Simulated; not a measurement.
**HAuS2: relaxing a made-up structure**

This structure for HAuS2 is made up. Its elements were placed in a known structure type with a cell scaled to their sizes. What cell does the guess relax to, and how far off was it?

Calculated with an electronic-structure code; DFT, PBE, plane-wave PAW, files of the set soft_1, scalar-relativistic, no spin, cell and ions relaxed at zero pressure; PAW set soft_1, in the first sound run; inputs show where later runs differ.

## Step 1: Starting point

It takes space group Pmn2_1 (No. 31, orthorhombic). The conventional cell has a = 3.757 Å, b = 8.735 Å, c = 5.437 Å, α = 90.00°, β = 90.00°, γ = 90.00°. Au has 4 S at 2.41 to 2.49 Å nearest. S has 1 H at 1.72 Å and 2 Au at 2.41 Å nearest. Nearest to S lie 1 H at 1.25 Å and 2 Au at 2.49 Å. Nearest to H lie 1 S at 1.25 Å. Farther neighbours and most contacts between anions are not listed.

## Step 2: Relaxing cell and atoms

The guess takes its coordinates from another compound and its volume from a rule, so the cell and any free coordinates are relaxed together.

Input file input.yaml:

```yaml
crystal:
  lattice:
    - [3.757, 0.0, 0.0]
    - [0.0, 8.735, 0.0]
    - [0.0, 0.0, 5.437]
  atoms:
    - { symbol: Au, position: [0.0, 0.7597, 0.2935] }
    - { symbol: Au, position: [0.5, 0.2403, 0.7935] }
    - { symbol: S, position: [0.0, 0.1649, 0.0435] }
    - { symbol: S, position: [0.0, 0.3244, 0.5257] }
    - { symbol: S, position: [0.5, 0.6756, 0.0257] }
    - { symbol: S, position: [0.5, 0.8351, 0.5435] }
    - { symbol: H, position: [0.5, 0.7418, 0.8225] }
    - { symbol: H, position: [0.0, 0.2582, 0.3225] }
kpoints:
  mp_grid: { grid: [7, 3, 5] }
scf:
  occupations: { method: fermi_dirac, width: 0.05 }
hamiltonian:
  xc: pbe
  pseudopotentials: { kind: paw, paw: { folder: soft_1 } }
relax:
  f_tol: 0.015
  max_steps: 70
  cell: {}
output:
  forces: true
  stress: true
```

Command:

```sh
$ dft run input.yaml --threads 4 --pin off --max-ram 10240MiB --backend cpu --events-out ev --progress --plain --runs-dir out
```

Numbers of over 12 decimals in the logs are rounded to 6 here.

What it wrote:

```text
Engine: dft, x86_64-unknown-linux-gnu
Pseudopotentials: kind: paw
Pseudopotential: Au, paw, valence charge 19, recommended cutoff 420 eV (normal), soft_1/Au.paw
Pseudopotential: S, paw, valence charge 6, recommended cutoff 420 eV (normal), soft_1/S.paw
Pseudopotential: H, paw, valence charge 1, recommended cutoff 420 eV (normal), soft_1/H.paw
Functional definition: PBE
  parameter kappa = 0.804
  parameter beta = 0.066725
  exchange = pbe_x(kappa = kappa, mu = beta*pi^2/3)
  correlation = pbe_c(beta = beta)
Crystal: 8 atoms, lattice volume = 178.428 Å³
Basis set: ecut = 420 eV, 3463 PW (Γ), exchange–correlation on 54×120×80 points (8 copies of the dense FFT grid, shifted against one another)
Bands: 40, of which v1, the nominal top of the filled ones, is band 32 counted from 1 (31 counted from 0)
Symmetry: 4 space group operations
Space group: Pmn21 (ITA 31), of the structure as read, at distance tolerance 5.6e-5 Å
k-points: 24 of 105 (time reversal used)
Non-local potential: Au, projectors of the file, l = 0: 3, l = 1: 2, l = 2: 2, l = 3: 1
Non-local potential: S, projectors of the file, l = 0: 2, l = 1: 2, l = 2: 1
Non-local potential: H, projectors of the file, l = 0: 2, l = 1: 1
PAW form: soft (Blöchl's): semilocal exchange-correlation on the pseudo side does not see the compensation charge
PAW one-centre angular grid: Au, 590 points (default); XC on 64 Gauss nodes
PAW one-centre angular grid: S, 110 points (default); XC on 64 Gauss nodes
PAW one-centre angular grid: H, 110 points (default); XC on 64 Gauss nodes
Initial density: superposition of atomic densities (chi_scale 0.1, normalization cell, long waves kept (reshape's long-wave potential 0.01 eV rms))
Initial wavefunctions: pseudopotential atomic-orbital guess
Functional: x = pbe(κ = 0.804, μ = 0.219515), c = pbe(β = 0.066725)
SCF iter   1: F=—  HF=-29944.189800 eV  |F-HF|=—  |Δ(HF+E_count)|=         —  Δρ=8.41e-2  dr2=1.70e1  ethr=3.10e-3  ⟨swp⟩=7.8  Hψ=4590  notcnv=0  defer=19
preconditioner: auto → Resta (q_TF=auto, 2.300 Å⁻¹)  ε∞=5.5  [insulator: Δε(μ)=1.196 eV  Ē_g=9.126 eV  σ=0.050 eV  W_gap=1.00  n_scr=38 (ndim 8)  ℏωp=19.3 eV  f_vac=0.134  D(μ)=0.00/eV (n_scr^D=0)  ε∞_Penn≈5.5]
SCF iter   2: F=—  HF=-29940.940386 eV  |F-HF|=—  |Δ(HF+E_count)|=    3.25e0  Δρ=2.85e-2  dr2=9.92e-1  ethr=3.10e-3  ⟨swp⟩=3.2  Hψ=2182  notcnv=0  defer=50
SCF iter   3: F=—  HF=-29940.710165 eV  |F-HF|=—  |Δ(HF+E_count)|=   2.30e-1  Δρ=1.36e-2  dr2=2.10e-1  ethr=1.55e-3  ⟨swp⟩=2.7  Hψ=1898  notcnv=0  defer=50
SCF iter   4: F=—  HF=-29940.664058 eV  |F-HF|=—  |Δ(HF+E_count)|=   4.61e-2  Δρ=2.99e-3  dr2=1.77e-2  ethr=3.29e-4  ⟨swp⟩=2.0  Hψ=1629  notcnv=0  defer=50
SCF iter   5: F=—  HF=-29940.665451 eV  |F-HF|=—  |Δ(HF+E_count)|=   1.39e-3  Δρ=9.12e-4  dr2=3.39e-3  ethr=2.76e-5  ⟨swp⟩=2.7  Hψ=1413  notcnv=0  defer=50
SCF iter   6: F=—  HF=-29940.666577 eV  |F-HF|=—  |Δ(HF+E_count)|=   1.13e-3  Δρ=3.75e-4  dr2=4.37e-4  ethr=5.30e-6  ⟨swp⟩=2.4  Hψ=1294  notcnv=0  defer=50
SCF iter   7: F=—  HF=-29940.667033 eV  |F-HF|=—  |Δ(HF+E_count)|=   4.56e-4  Δρ=8.38e-5  dr2=1.86e-5  ethr=6.83e-7  ⟨swp⟩=2.0  Hψ=1444  notcnv=0  defer=50
SCF iter   8: F=—  HF=-29940.667087 eV  |F-HF|=—  |Δ(HF+E_count)|=   5.42e-5  Δρ=1.96e-5  dr2=1.07e-6  ethr=2.90e-8  ⟨swp⟩=2.0  Hψ=1539  notcnv=0  defer=50
SCF iter   9: F=-29940.667090 eV  HF=-29940.667090 eV  |F-HF|=1.37e-7  |Δ(HF+E_count)|=   2.45e-6  Δρ=5.63e-6  dr2=8.58e-8  ethr=1.56e-10  ⟨swp⟩=4.1  Hψ=4345  notcnv=0
SCF 1 converged in 9 iterations: F = -29940.667090 eV  dr2 = 8.58e-8
  greatest PAW one-centre occupation: 1.000 electrons in one spin orbital (limit 2), on the Au atom at site 1 (counted from 0), in its partial waves of l = 0
relax step   1: F+E_penalty+E_count = -29940.66708982 eV  Δ(F+E_penalty+E_count) = +0.000e0 eV  max|allowed force component| = 6.427e0 eV/Å  Δτ_max = 0.0000 Å  P = +2.936 GPa  Ω = 178.428 Å³  (9 SCF iters, dr2 threshold 1.00e-7 eV, accepted)
Crystal: 8 atoms, lattice volume = 172.256 Å³
Basis set: ecut = 420 eV, 3317 PW (Γ), exchange–correlation on 54×120×80 points (8 copies of the dense FFT grid, shifted against one another)
Initial density: handed on by an earlier stage of this run
Initial wavefunctions: those handed on with the density
iter 1 solved again at ethr=8.16e-4 eV; its pass at ethr=3.10e-3 eV (dr2=5.22e-1 eV) is discarded
SCF iter   1: F=—  HF=-29942.537546 eV  |F-HF|=—  |Δ(HF+E_count)|=         —  Δρ=2.06e-2  dr2=5.23e-1  ethr=8.16e-4  ⟨swp⟩=1.9  Hψ=5568  notcnv=0
preconditioner: auto → Resta (q_TF=auto, 2.313 Å⁻¹)  ε∞=5.2  [insulator: Δε(μ)=1.073 eV  Ē_g=9.527 eV  σ=0.050 eV  W_gap=1.00  n_scr=40 (ndim 8)  ℏωp=19.6 eV  f_vac=0.155  D(μ)=0.00/eV (n_scr^D=0)  ε∞_Penn≈5.2]
SCF iter   2: F=—  HF=-29942.437666 eV  |F-HF|=—  |Δ(HF+E_count)|=   9.99e-2  Δρ=1.00e-2  dr2=7.81e-2  ethr=8.16e-4  ⟨swp⟩=3.8  Hψ=1664  notcnv=0
SCF iter   3: F=—  HF=-29942.428897 eV  |F-HF|=—  |Δ(HF+E_count)|=   8.77e-3  Δρ=3.03e-3  dr2=1.34e-2  ethr=1.22e-4  ⟨swp⟩=2.9  Hψ=1942  notcnv=0  defer=50
SCF iter   4: F=—  HF=-29942.428413 eV  |F-HF|=—  |Δ(HF+E_count)|=   4.84e-4  Δρ=7.00e-4  dr2=9.37e-4  ethr=2.09e-5  ⟨swp⟩=2.8  Hψ=1365  notcnv=0  defer=50
SCF iter   5: F=—  HF=-29942.428712 eV  |F-HF|=—  |Δ(HF+E_count)|=   2.99e-4  Δρ=2.28e-4  dr2=1.36e-4  ethr=1.46e-6  ⟨swp⟩=2.3  Hψ=1395  notcnv=0  defer=50
SCF iter   6: F=—  HF=-29942.428718 eV  |F-HF|=—  |Δ(HF+E_count)|=   5.27e-6  Δρ=1.18e-4  dr2=5.41e-5  ethr=2.13e-7  ⟨swp⟩=2.2  Hψ=1424  notcnv=0  defer=50
SCF iter   7: F=—  HF=-29942.428728 eV  |F-HF|=—  |Δ(HF+E_count)|=   1.05e-5  Δρ=2.91e-5  dr2=1.77e-6  ethr=8.45e-8  ⟨swp⟩=2.0  Hψ=1304  notcnv=0  defer=50
SCF iter   8: F=-29942.428732 eV  HF=-29942.428732 eV  |F-HF|=2.81e-7  |Δ(HF+E_count)|=   4.07e-6  Δρ=6.90e-6  dr2=1.06e-7  ethr=1.25e-9  ⟨swp⟩=5.0  Hψ=3645  notcnv=0
SCF 2 converged in 8 iterations: F = -29942.428732 eV  dr2 = 1.06e-7
relax step   2: F+E_penalty+E_count = -29942.42873242 eV  Δ(F+E_penalty+E_count) = -1.762e0 eV  max|allowed force component| = 1.205e0 eV/Å  Δτ_max = 0.1895 Å  P = +1.755 GPa  Ω = 172.256 Å³  energy of the carried Pulay correction = +1.754e-3 eV  (8 SCF iters, dr2 threshold 8.00e-7 eV, accepted)
Crystal: 8 atoms, lattice volume = 175.394 Å³
Basis set: ecut = 420 eV, 3401 PW (Γ), exchange–correlation on 54×120×80 points (8 copies of the dense FFT grid, shifted against one another)
iter 1 solved again at ethr=2.31e-4 eV; its pass at ethr=3.10e-3 eV (dr2=1.48e-1 eV) is discarded
SCF iter   1: F=—  HF=-29942.713701 eV  |F-HF|=—  |Δ(HF+E_count)|=         —  Δρ=1.35e-2  dr2=1.51e-1  ethr=2.31e-4  ⟨swp⟩=2.9  Hψ=5303  notcnv=0
[...]
relax step   5: F+E_penalty+E_count = -29942.76407132 eV  Δ(F+E_penalty+E_count) = -2.559e-2 eV  max|allowed force component| = 4.786e-2 eV/Å  Δτ_max = 0.0702 Å  P = +0.079 GPa  Ω = 177.993 Å³  energy of the carried Pulay correction = +1.218e-4 eV  (7 SCF iters, dr2 threshold 8.00e-7 eV, accepted)
relax step   6: F+E_penalty+E_count = -29942.76780439 eV  Δ(F+E_penalty+E_count) = -3.733e-3 eV  max|allowed force component| = 3.181e-2 eV/Å  Δτ_max = 0.0309 Å  P = -0.054 GPa  Ω = 179.187 Å³  energy of the carried Pulay correction = -2.114e-4 eV  (8 SCF iters, dr2 threshold 1.43e-7 eV, accepted)
relax step   7: F+E_penalty+E_count = -29942.76814218 eV  Δ(F+E_penalty+E_count) = -3.378e-4 eV  max|allowed force component| = 3.218e-2 eV/Å  Δτ_max = 0.0068 Å  P = -0.016 GPa  Ω = 179.817 Å³  energy of the carried Pulay correction = -3.863e-4 eV  (6 SCF iters, dr2 threshold 6.33e-8 eV, accepted)
relax step   8: F+E_penalty+E_count = -29942.76831036 eV  Δ(F+E_penalty+E_count) = -1.682e-4 eV  max|allowed force component| = 1.031e-2 eV/Å  Δτ_max = 0.0079 Å  P = +0.028 GPa  Ω = 180.519 Å³  energy of the carried Pulay correction = -5.805e-4 eV  (7 SCF iters, dr2 threshold 6.47e-8 eV, accepted)
relax step   9: F+E_penalty+E_count = -29942.76830521 eV  Δ(F+E_penalty+E_count) = +5.152e-6 eV  max|allowed force component| = 9.939e-3 eV/Å  Δτ_max = 0.0040 Å  P = +0.029 GPa  Ω = 180.883 Å³  energy of the carried Pulay correction = -6.808e-4 eV  (8 SCF iters, accepted)
relax step  10: F+E_penalty+E_count = -29942.76816665 eV  Δ(F+E_penalty+E_count) = +1.386e-4 eV  max|allowed force component| = 1.115e-2 eV/Å  Δτ_max = 0.0088 Å  P = +0.014 GPa  Ω = 181.530 Å³  energy of the carried Pulay correction = -8.588e-4 eV  (9 SCF iters, accepted)
relax step  11: F+E_penalty+E_count = -29942.77018737 eV  Δ(F+E_penalty+E_count) = -2.021e-3 eV  max|allowed force component| = 1.055e-2 eV/Å  Δτ_max = 0.0000 Å  P = +0.021 GPa  Ω = 181.530 Å³  stress off target by 5.61e-2 GPa  SCF on the basis re-selected at this cell (its energy is not comparable with the rows above)  (9 SCF iters)
relax step  12: F+E_penalty+E_count = -29942.77019648 eV  Δ(F+E_penalty+E_count) = -9.110e-6 eV  max|allowed force component| = 3.979e-3 eV/Å  Δτ_max = 0.0130 Å  P = +0.007 GPa  Ω = 182.727 Å³  energy of the carried Pulay correction = -2.733e-4 eV  (7 SCF iters, dr2 threshold 7.87e-9 eV, accepted)
relax step  13: F+E_penalty+E_count = -29942.77005576 eV  Δ(F+E_penalty+E_count) = +1.407e-4 eV  max|allowed force component| = 4.632e-3 eV/Å  Δτ_max = 0.0099 Å  P = +0.001 GPa  Ω = 183.573 Å³  energy of the carried Pulay correction = -4.721e-4 eV  (9 SCF iters, accepted)
Basis set: ecut = 420 eV, 3549 PW (Γ), exchange–correlation on 48×144×80 points (8 copies of the dense FFT grid, shifted against one another)
iter 1 solved again at ethr=1.48e-6 eV; its pass at ethr=3.10e-3 eV (dr2=9.47e-4 eV) is discarded
SCF iter   1: F=—  HF=-29942.769552 eV  |F-HF|=—  |Δ(HF+E_count)|=         —  Δρ=8.57e-5  dr2=4.12e-7  ethr=1.48e-6  ⟨swp⟩=3.4  Hψ=7353  notcnv=0
eigensolver tolerance schedule: the retry pair's looser diagonalisation over-reported the residual by 2299.07 of it (diagonalisation noise at an unbounded share of the residual, at the tolerance the schedule requests for it); recorded, not acted on — ethr = c·dr2/N_el stays at c = 1.0e-1
preconditioner: auto → Resta (q_TF=auto, 2.289 Å⁻¹)  ε∞=5.1  [insulator: Δε(μ)=1.109 eV  Ē_g=9.357 eV  σ=0.050 eV  W_gap=1.00  n_scr=42 (ndim 8)  ℏωp=19.0 eV  f_vac=0.192  D(μ)=0.00/eV (n_scr^D=0)  ε∞_Penn≈5.1]
SCF iter   2: F=—  HF=-29942.770321 eV  |F-HF|=—  |Δ(HF+E_count)|=   7.70e-4  Δρ=4.32e-5  dr2=1.05e-7  ethr=6.43e-10  ⟨swp⟩=4.1  Hψ=2408  notcnv=0
SCF iter   3: F=—  HF=-29942.770535 eV  |F-HF|=—  |Δ(HF+E_count)|=   2.14e-4  Δρ=5.99e-6  dr2=1.22e-8  ethr=1.64e-10  ⟨swp⟩=2.0  Hψ=1536  notcnv=0
SCF iter   4: F=—  HF=-29942.770539 eV  |F-HF|=—  |Δ(HF+E_count)|=   3.71e-6  Δρ=9.52e-7  dr2=1.39e-9  ethr=1.90e-11  ⟨swp⟩=2.0  Hψ=1536  notcnv=0
SCF iter   5: F=—  HF=-29942.770539 eV  |F-HF|=—  |Δ(HF+E_count)|=   2.67e-8  Δρ=4.57e-7  dr2=3.53e-10  ethr=2.17e-12  ⟨swp⟩=2.1  Hψ=1354  notcnv=0
SCF iter   6: F=-29942.770539 eV  HF=-29942.770539 eV  |F-HF|=1.09e-11  |Δ(HF+E_count)|=   2.36e-9  Δρ=1.00e-7  dr2=3.02e-11  ethr=1.00e-12  ⟨swp⟩=4.0  Hψ=4376  notcnv=0
SCF 14 converged in 6 iterations: F = -29942.770539 eV  dr2 = 3.02e-11
relax step  14: F+E_penalty+E_count = -29942.77053876 eV  Δ(F+E_penalty+E_count) = -4.830e-4 eV  max|allowed force component| = 4.679e-3 eV/Å  Δτ_max = 0.0000 Å  P = +0.000 GPa  Ω = 183.573 Å³  stress off target by 2.30e-3 GPa  SCF on the basis re-selected at this cell (its energy is not comparable with the rows above)  (6 SCF iters)
basis re-selected at this cell: Δ(F+E_penalty+E_count) = -4.830e-4 eV, ΔP = -0.001 GPa vs the last step (what re-selecting the basis moved, of the pressure what is left beyond the Pulay correction that the steps carried, after the strain that the cell walked since its last selection, with what the two solves' SCF thresholds leave and, on support functions, any second-order correction that the steps lacked; it is no measure of the basis error at this ecutwfc). The dense FFT grid was sized anew with the basis: this SCF ran on 24×72×40 points, the steps before it on 24×64×40, so part of this shift can come from that change (see relax.cell in the input reference). [rest of the remark cut]
SCF converged after 6 iterations
Free energy (F): -29942.770539 eV
Harris-Foulkes:  -29942.770539 eV  (|F-HF|=1.09e-11)
Internal energy: -29942.770535 eV  (E = F + TS)
E sigma→0 (E₀):  -29942.770537 eV
Entropy (-TS):   -0.000004 eV (-0.001 meV/atom)
Fermi energy:    4.808718 eV
--- Per-component energies (eV) ---
  E_band       = -1081.094245
  E_kinetic    = 1594.713361
  E_local      = -8476.538178  (includes V_loc(G=0)·N_el)
  E_nonlocal   = 331.584783
  E_hartree    = 3583.889646
  E_xc         = -800.100366
  E_vxc        = -871.225173  (∫ρ·V_xc dr)
  E_paw        = -21894.934921  (= ΣΔE_a)
  E_vpaw       = -827.409613  (= ΣTr[D̂ρ^β])
  E_aug_tail   = 0.001594  (compensation charges beyond the density's cutoff)
  E_ewald      = -4281.386454
  E_smearing   = -0.000004  (= −TS)
  E_closure    = -0.000000  (closes the sum)
  Σ components = -29942.770539   (vs F -29942.770539, Δ=0.00e0)
--- Forces (eV/Å), atoms counted from 1 ---
  atom   1  Au     0.00000000     0.00010328    -0.00091258
  atom   2  Au     0.00000000    -0.00010328    -0.00091258
  atom   3  S      0.00000000    -0.00005962     0.00156843
  atom   4  S     -0.00000000    -0.00294448    -0.00467850
  atom   5  S     -0.00000000     0.00294448    -0.00467850
  atom   6  S      0.00000000     0.00005962     0.00156843
  atom   7  H      0.00000000    -0.00296828     0.00402425
  atom   8  H      0.00000000     0.00296828     0.00402425
  max |Σ_I F_I| component: 3.22e-6 eV/Å
--- Stress (GPa, compression-positive) ---
       -0.002098       0.000000       0.000000
        0.000000       0.000965       0.000000
        0.000000       0.000000       0.002302
  P = ⅓ Tr σ = 0.0004 GPa (0.004 kbar)
--- Relaxed structure (12 steps of the walk, 12 accepted, 2 SCFs on fresh bases) ---
  F+E_penalty+E_count = -29942.77053876 eV   max|allowed force component| = 4.679e-3 eV/Å   (the final SCF, on the basis selected at the relaxed cell)
  cell:  # Å, volume = 183.5731 Å³
    - [3.536623, 0.0, 0.0]
    - [0.0, 9.592131, 0.0]
    - [0.0, 0.0, 5.411343]
  atoms:
    - { symbol: Au, position: [0, 0.772912, 0.280632] }
    - { symbol: Au, position: [0.5, 0.227088, 0.780632] }
    - { symbol: S, position: [0, 0.124877, 0.00452517] }
    - { symbol: S, position: [0, 0.336820, 0.554715] }
    - { symbol: S, position: [0.5, 0.663180, 0.054715] }
    - { symbol: S, position: [0.5, 0.875123, 0.504525] }
    - { symbol: H, position: [0.5, 0.750518, 0.845327] }
    - { symbol: H, position: [0, 0.249482, 0.345327] }
```

It took 30 s on 4 threads of Intel Xeon Platinum 8559C (Emerald Rapids), shared host; peak memory 0.56 GiB.

Step by step:

```tsv
step	energy less that of the first step (eV)	largest force component (eV/Å)	pressure (GPa)	volume (Å³)
1	0.0000	6.4270	2.94	178.43
2	-1.7616	1.2046	1.76	172.26
3	-2.0214	0.4666	0.52	175.39
4	-2.0714	0.1946	0.13	176.00
5	-2.0970	0.0479	0.08	177.99
6	-2.1007	0.0318	-0.05	179.19
7	-2.1011	0.0322	-0.02	179.82
8	-2.1012	0.0103	0.03	180.52
9	-2.1012	0.0099	0.03	180.88
10	-2.1011	0.0112	0.01	181.53
11*	-2.1031	0.0106	0.02	181.53
12	-2.1031	0.0040	0.01	182.73
13	-2.1030	0.0046	0.00	183.57
14*	-2.1034	0.0047	0.00	183.57
```

Relaxation steps marked * repeat the geometry before them on a plane-wave basis chosen anew for their cell, so energy and pressure can jump there.

Forces are held to the 4 operations that the run works with; a distortion that breaks them can't arise in this run.

```tsv
conventional cell, symmetrised	before	after	change
a (Å)	3.757	3.537	-5.9 %
b (Å)	8.735	9.592	+9.8 %
c (Å)	5.437	5.411	-0.5 %
volume (Å³/atom)	22.30	22.95	+2.9 %
```

The atoms that moved most (Å, as changes of fractional coordinates times the final cell):

```tsv
atom	dx	dy	dz	length
S6	0.000	0.384	-0.211	0.438
S3	0.000	-0.384	-0.211	0.438
S5	0.000	-0.119	0.157	0.197
S4	0.000	0.119	0.157	0.197
H7	0.000	0.084	0.124	0.149
H8	0.000	-0.084	0.124	0.149
Au1	0.000	0.127	-0.070	0.145
Au2	0.000	-0.127	-0.070	0.145
```

Numbers from this step:

| Item | Value |
| --- | --- |
| free energy | -29942.7705 eV |
| Fermi energy | 4.809 eV |
| gap by band count | 1.109 eV |
| electrons | 64 |
| symmetry operations | 4 |
| pressure | 3.90e-4 GPa |

Shortest distances by pair of elements, guess and relaxed (not always the same contact):

```tsv
pair	guess (Å)	relaxed (Å)
H–S	1.247	1.409
Au–S	2.410	2.357
Au–H	3.180	2.953
S–S	2.969	3.171
Au–Au	3.757	3.537
```

The relaxation ends with a largest force component of 0.0047 eV/Å and a pressure of 0.00 GPa.

(Part 1 of 2 ends here.)

[Logs are printed without paths, hosts, clocks, repeated set-up lines and the standing remarks that a program may print on its own settings, such as how far it seeks lower states.]

[Hosts, paths, dates, database ids (printed as entryN), source tags and the programs' standing remarks are cut or masked in the printed files.]
